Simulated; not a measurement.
```
Simulated STM of Pb(100)-(2x1) missing row
1.0
     7.00036    0.00000    0.00000
     0.00000    3.50018    0.00000
     0.00000    0.00000   24.42500
Pb
7
Direct
  0.25000 0.50000 0.34800
  0.75000 0.50000 0.34800
  0.00000 0.00000 0.44933
  0.50000 0.00000 0.44933
  0.24293 0.50000 0.55902
  0.75707 0.50000 0.55902
  0.00000 0.00000 0.65135
# method: plane-wave DFT, PBE, built-in PAW; Tersoff-Hamann images (and 1 further level or step)
# program: unnamed code
# settings of one run: cutoff 420 eV, 10×18×1 k-mesh, Fermi-Dirac occupations, smearing width 0.05 eV, surface Pb(100)-(2x1) missing row, biases (-0.3, -1, -2, 0.3, 1, 2) V, heights (2.5, 4) Å
# cost: 4 runs, 7.7 min in all on 2 threads of Arm Neoverse N1, shared host (the runs of this entry)
# notes: The program’s warnings: xc potential rough in thin density. The in-plane cell was held at the value typed in, not relaxed. Spin-orbit coupling is left out, which matters for the bands of elements this heavy.
# work function: 4.01 eV
# filled states, sample bias -0.3 V, setpoint the mean density at 4 Å: corrugation 1.4 Å, highest over Pb
# filled states, sample bias -1 V, setpoint the mean density at 4 Å: corrugation 1.3 Å, highest over Pb
# filled states, sample bias -2 V, setpoint the mean density at 4 Å: corrugation 1.3 Å, highest over Pb
# empty states, sample bias +0.3 V, setpoint the mean density at 4 Å: corrugation 1.6 Å, highest over Pb
# empty states, sample bias +1 V, setpoint the mean density at 4 Å: corrugation 1.2 Å, highest over Pb
# empty states, sample bias +2 V, setpoint the mean density at 4 Å: corrugation 1.2 Å, highest over Pb
```

[Logs are printed without paths, hosts, clocks, repeated set-up lines and the standing remarks that a program may print on its own settings, such as how far it seeks lower states.]

[Hosts, paths, dates, database ids (printed as entryN), source tags and the programs' standing remarks are cut or masked in the printed files.]
